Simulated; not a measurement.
## SnS2/SnS2/SnS2 (1T multilayer): the gap up the ladder of methods

Wanted: a ladder of band gaps for SnS2/SnS2/SnS2 (1T multilayer), from density functionals to G0W0.

Method: density functionals, hybrids and G0W0, plane waves, PAW.

Report form: the programs' logs are mostly left out.

**1. The structure**

The cell holds 9 atoms: 3 Sn and 6 S. Its edges and angles: a = 3.669 Å, b = 3.669 Å, c = 52.400 Å, α = 90.0°, β = 90.0°, γ = 120.0°. Regions: layer 1 (SnS2), 3 atoms (1 Sn and 2 S); layer 2 (SnS2), 3 atoms (1 Sn and 2 S); layer 3 (SnS2), 3 atoms (1 Sn and 2 S). Vacuum lies along c.

The structure was relaxed with PBE-D3(BJ). At the settings of the band run the largest force is still 0.09 eV/Å. The runs that relaxed it are not among those shown. The Coulomb interaction is cut off across the vacuum.

The logs state that the PAW files were generated under PBE.

**2. PBE on the 6×6×1 mesh**

Levels along a band path and on the mesh show where this functional puts the band edges.

This step: DFT, PBE, plane waves, PAW; PAW set soft_1.

Contents of input.yaml:

```yaml
crystal:
  lattice:
    - [3.6694290273, 0.0, 0.0]
    - [-1.8347145136, 3.177818755, 0.0]
    - [0.0, 0.0, 52.4]
  atoms:
    - { symbol: Sn, position: [0.0, 0.0, 0.3889568401] }
    - { symbol: S, position: [0.3333333333, 0.6666666667, 0.4171788905] }
    - { symbol: S, position: [0.6666666667, 0.3333333333, 0.3606875406] }
    - { symbol: Sn, position: [0.0, 0.0, 0.5] }
    - { symbol: S, position: [0.3333333333, 0.6666666667, 0.5282058993] }
    - { symbol: S, position: [0.6666666667, 0.3333333333, 0.4717941007] }
    - { symbol: Sn, position: [0.0, 0.0, 0.6110431599] }
    - { symbol: S, position: [0.3333333333, 0.6666666667, 0.6393124594] }
    - { symbol: S, position: [0.6666666667, 0.3333333333, 0.5828211095] }
  periodic: [true, true, false]
kpoints:
  mp_grid: { grid: [6, 6, 1] }
  band_path:
    path:
      - [0, 0, 0]
      - [0.5, 0, 0]
      - [0.3333333333333, 0.3333333333333, 0]
      - [0, 0, 0]
    npoints: 10
hamiltonian:
  xc: pbe
  pseudopotentials: { kind: paw, paw: { folder: soft_1 } }
scf:
  occupations: { method: fermi_dirac, width: 0.02 }
  n_extra_bands: 7
output:
  eigenvalues: true
  forces: true
  stress: true
  write_density: true
  write_potential: true
  elf: true
  volumetric_format: npy
```

Launch:

```
> dft run input.yaml --threads 3 --pin off --max-ram 92160MiB --backend cuda --events-out ev --progress --plain --runs-dir out --devices 1 --max-vram 13GiB
```

Elapsed: 10 s, on 1 × NVIDIA H100 80GB HBM3 (shared by 6 runs) with 3 threads of AMD EPYC 7R13 (Zen 3), shared host; peak memory 1.1 GiB.

Numbers from this step:

| Property | Result |
| --- | --- |
| filled bands | 39 |
| gap | 1.472 eV |
| valence top at | k = (0.100, 0.100, 0.000) |
| conduction bottom at | k = (0.450, 0.000, 0.000) |
| least direct gap | 1.717 eV |
| cell height | 52.4 Å |
| thickness between outer atoms | 14.60 Å |
| ionisation potential (top face) | 6.674 eV |
| electron affinity (top face) | 5.202 eV |

Over mesh and path the gap is 1.472 eV, from k = (0.100, 0.100, 0.000) to k = (0.450, 0.000, 0.000). The least direct gap found is 1.717 eV, at k = (0.450, 0.000, 0.000). On the 6×6×1 mesh alone the same run gives 1.527 eV, so that mesh misses an edge of PBE: 1.527 − 1.472 = +0.055 eV.

**3. PBE+SOC on the 6×6×1 mesh**

This run has two-component orbitals with spin-orbit coupling.

This step: DFT, PBE with spin-orbit coupling, plane waves, PAW; PAW set soft_1.

input.yaml, the sections that differ from step 2:

```yaml
kpoints:
  mp_grid: { grid: [6, 6, 1] }
  band_path:
    path:
      - [0.0, 0.0, 0.0]
      - [0.5, 0.0, 0.0]
      - [0.3333333333, 0.3333333333, 0.0]
      - [0.1, 0.1, 0.0]
      - [0.45, 0.0, 0.0]
    npoints: 1
hamiltonian:
  xc: pbe
  pseudopotentials: { kind: paw_fr, paw: { folder: soft_1 } }
scf:
  occupations: { method: fixed }
  n_extra_bands: 14
magnetization:
  noncollinear: true
  spin_orbit: true
# crystal, output: as in step 2
```

It took 9.7 s on 1 × NVIDIA H100 80GB HBM3 (shared by 6 runs) with 3 threads; peak memory 1.5 GiB; 13 s of CPU time.

This step gave:

- gap: 1.474 eV
- valence top at: k = (0.100, 0.100, 0.000)
- conduction bottom at: k = (0.450, 0.000, 0.000)
- least direct gap: 1.720 eV
- cell height: 52.4 Å
- thickness between outer atoms: 14.60 Å
- ionisation potential (top face): 6.670 eV
- electron affinity (top face): 5.196 eV

Over mesh and listed points the gap is 1.474 eV, from k = (0.100, 0.100, 0.000) to k = (0.450, 0.000, 0.000). The least direct gap found is 1.720 eV, at k = (0.450, 0.000, 0.000). On the 6×6×1 mesh alone the same run gives 1.517 eV, so that mesh misses an edge of PBE+SOC: 1.517 − 1.474 = +0.043 eV. PBE+SOC against PBE: 1.474 − 1.472 = +0.002 eV, with the same mesh, set of files (read in its fully relativistic form for the spin-orbit run) and cutoff, and both edges at the same k points. The spin-orbit run sees mesh and listed points alone, so its gap is an upper bound: the coupling can move an edge off these points, and the change over the zone, its sign included where it is small, is not known.

**4. HSE06 on the 6×6×1 mesh**

HSE06 mixes in a quarter of exact exchange at short range.

This step: DFT, HSE06, plane waves, PAW; PAW set soft_1.

input.yaml: that of step 3 with these lines changed.

```diff
@@ -27,17 +27,8 @@
 hamiltonian:
-  xc: pbe
-  pseudopotentials: { kind: paw_fr, paw: { folder: soft_1 } }
+  xc: hse06
+  pseudopotentials: { kind: paw, paw: { folder: soft_1 } }
 scf:
   occupations: { method: fixed }
-  n_extra_bands: 14
-magnetization:
-  noncollinear: true
-  spin_orbit: true
+  n_extra_bands: 7
 output:
   eigenvalues: true
-  forces: true
-  stress: true
-  write_density: true
-  write_potential: true
-  elf: true
-  volumetric_format: npy
```

The job ended after 50 s (1 × NVIDIA H100 80GB HBM3 (shared by 6 runs) with 3 threads; peak memory 1.7 GiB; 90 s of CPU time).

This step gave:

```
gap                             : 2.327 eV
valence top at                  : k = (0.100, 0.100, 0.000)
conduction bottom at            : k = (0.450, 0.000, 0.000)
least direct gap                : 2.549 eV
ionisation potential (top face) : 7.337 eV
electron affinity (top face)    : 5.010 eV
exact-exchange fraction         : 0.25
```

Over mesh and listed points the gap is 2.327 eV, from k = (0.100, 0.100, 0.000) to k = (0.450, 0.000, 0.000). The least direct gap found is 2.549 eV, at k = (0.450, 0.000, 0.000). On the 6×6×1 mesh alone the same run gives 2.339 eV, so that mesh misses an edge of HSE06: 2.339 − 2.327 = +0.012 eV. HSE06 against PBE: 2.327 − 1.472 = +0.855 eV, with the same mesh, files and cutoff, and both edges at the same k points.

**5. G0W0@PBE, 6×6×1 mesh, 812 empty bands, screening to 70 eV, PAW set soft_1 files**

G0W0 replaces the xc potential by a self-energy built once from the orbitals of the start. Levels are corrected in the window of bands that the input names, at points of the mesh.

This step: G0W0 on PBE, plane waves, PAW; PAW set soft_1.

input.yaml: that of step 4 with these lines changed.

```diff
@@ -18,12 +18,4 @@
   mp_grid: { grid: [6, 6, 1] }
-  band_path:
-    path:
-      - [0.0, 0.0, 0.0]
-      - [0.5, 0.0, 0.0]
-      - [0.3333333333, 0.3333333333, 0.0]
-      - [0.1, 0.1, 0.0]
-      - [0.45, 0.0, 0.0]
-    npoints: 1
 hamiltonian:
-  xc: hse06
+  xc: pbe
   pseudopotentials: { kind: paw, paw: { folder: soft_1 } }
@@ -31,4 +23,8 @@
   occupations: { method: fixed }
-  n_extra_bands: 7
-output:
-  eigenvalues: true
+  convergence: { dr2_threshold: 1.0e-10 }
+gw:
+  n_empty_bands: 812
+  ecut_chi: 70.0
+  qp_bands: [v3, c3]
+  qp_kpoints: band_edges
+  screening: { model: contour_deformation }
```

Wall time 70 s (1 × NVIDIA H100 80GB HBM3 (shared by 6 runs) with 3 threads); peak memory 3.4 GiB; 1.9 min of CPU time.

Numbers from this step:

| Property | Result |
| --- | --- |
| bands summed | 851 |
| plane waves in the screening matrix | 869 |
| G0W0 gap over the corrected points | 2.429 eV |
| k of the valence top | 0, 0.1667, 0 |
| k of the conduction bottom | 0, -0.5, 0 |
| starting gap on the mesh | 1.527 eV |
| Z at the valence top | 0.7338 |
| Z at the conduction bottom | 0.7660 |
| least direct G0W0 gap over the corrected points | 2.657 eV |

Over all 7 irreducible mesh points the G0W0 gap is 2.429 eV, from k = (0.000, 0.167, 0.000) to k = (0.000, -0.500, 0.000). The PBE gap of this run on the mesh is 1.527 eV. The two states that bound the G0W0 gap lie that far apart at the start, so the correction of the gap is 2.429 − 1.527 = +0.902 eV.

**6. Gap and time by level**

Each gap is the least one over the points named; times are wall times on shared hosts, not benchmarks. A G0W0 time includes the run's own self-consistent start. Runs with listed points see these and the mesh alone, so an edge that moves elsewhere is missed. Rows marked * are further runs, not shown as steps, whose inputs differ from the G0W0 step on the same start in the columns given; solver thresholds can differ too.

| level | mesh | files, cutoff | bands summed, screening | points | gap (eV) | valence top | conduction bottom | least direct gap (eV) | time |
| --- | --- | --- | --- | --- | --- | --- | --- | --- | --- |
| PBE | 6×6×1 | soft_1 PAW, 420 eV | - | mesh and path | 1.472 | (0.100, 0.100, 0.000) | (0.450, 0.000, 0.000) | 1.717 | 10 s |
| PBE+SOC | 6×6×1 | soft_1 PAW, 420 eV | - | mesh and listed points | 1.474 | (0.100, 0.100, 0.000) | (0.450, 0.000, 0.000) | 1.720 | 9.7 s |
| HSE06 | 6×6×1 | soft_1 PAW, 420 eV | - | mesh and listed points | 2.327 | (0.100, 0.100, 0.000) | (0.450, 0.000, 0.000) | 2.549 | 50 s |
| G0W0@PBE* | 6×6×1 | soft_1 PAW, 420 eV | 364, 38 eV | all 7 irreducible mesh points | 2.437 | (0.000, 0.167, 0.000) | (0.000, -0.500, 0.000) | 2.678 | 30 s |
| G0W0@PBE | 6×6×1 | soft_1 PAW, 420 eV | 851, 70 eV | all 7 irreducible mesh points | 2.429 | (0.000, 0.167, 0.000) | (0.000, -0.500, 0.000) | 2.657 | 70 s |

**7. Summary of results**

```json
{"PBE, over mesh and path": "1.472 eV", "PBE+SOC, over mesh and listed points": "1.474 eV", "HSE06, over mesh and listed points": "2.327 eV", "G0W0@PBE (851 bands, 6×6×1), over all 7 irreducible mesh points": "2.429 eV", "known limits": "finite bands, screening cutoff and k mesh; no spin-orbit coupling in G0W0; screening cutoff under 40 eV in some runs"}
```

**Reading.** The rows run from 1.472 eV (PBE) to 2.437 eV (G0W0@PBE (364 bands, 6×6×1)). They differ in bands and screening cutoff of G0W0 and the points over which the gap was sought as well as in level, so only pairs that share these are like for like. PBE+SOC against PBE: 1.474 − 1.472 = +0.002 eV, with the same mesh, set of files (read in its fully relativistic form for the spin-orbit run) and cutoff, and both edges at the same k points. The spin-orbit run sees mesh and listed points alone, so its gap is an upper bound: the coupling can move an edge off these points, and the change over the zone, its sign included where it is small, is not known. HSE06 against PBE: 2.327 − 1.472 = +0.855 eV, with the same mesh, files and cutoff, and both edges at the same k points. G0W0@PBE (851 bands, 6×6×1) moves the gap of its own start on the mesh by 2.429 − 1.527 = +0.902 eV, between the same two levels. Over mesh and path, PBE puts the valence top at k = (0.100, 0.100, 0.000) and conduction bottom at k = (0.450, 0.000, 0.000), where no G0W0 correction was computed. The G0W0 gap over the whole zone is therefore not known from this run; at its settings it can only be equal to or under the 2.429 eV found, and no correction is carried over from another point. For the start itself the gap is 1.472 eV over mesh and path and 1.527 eV on the mesh of the G0W0 run. What spin-orbit coupling does to the G0W0 levels was not computed, so no sum with the G0W0 gap is formed. For G0W0@PBE: from 364 bands and 38 eV to 851 bands and 70 eV the gap moves by 2.429 − 2.437 = −0.008 eV; bands and screening cutoff rise together, so their parts are not told apart. Two runs can't test a law of convergence, so the limit is not known. The G0W0 runs are scalar-relativistic. No pair of G0W0 runs that differ in the mesh alone is shown (6×6×1 is a supercell whose nearest images lie 22 Å apart), so the error from the mesh is not known here. G0W0 is shown with one set of atomic data (soft_1 PAW), so the error from the files is not known here. A screening cutoff under 40 eV is crude: G0W0@PBE with 364 bands at 38 eV.

[Paths, hosts, dates, memory and timing lines, banners, echoed tables and standing remarks are left out of the program output.]

[Logs are printed without paths, hosts, clocks, repeated set-up lines and the standing remarks that a program may print on its own settings, such as how far it seeks lower states.]

[Runs of the session that timed out or met a known fault of the program may be left out.]

[Cells called generated may have been cut or substituted from an entry of the Crystallography Open Database or the Materials Project.]

[Hosts, paths, dates, database ids (printed as entryN), source tags and the programs' standing remarks are cut or masked in the printed files.]
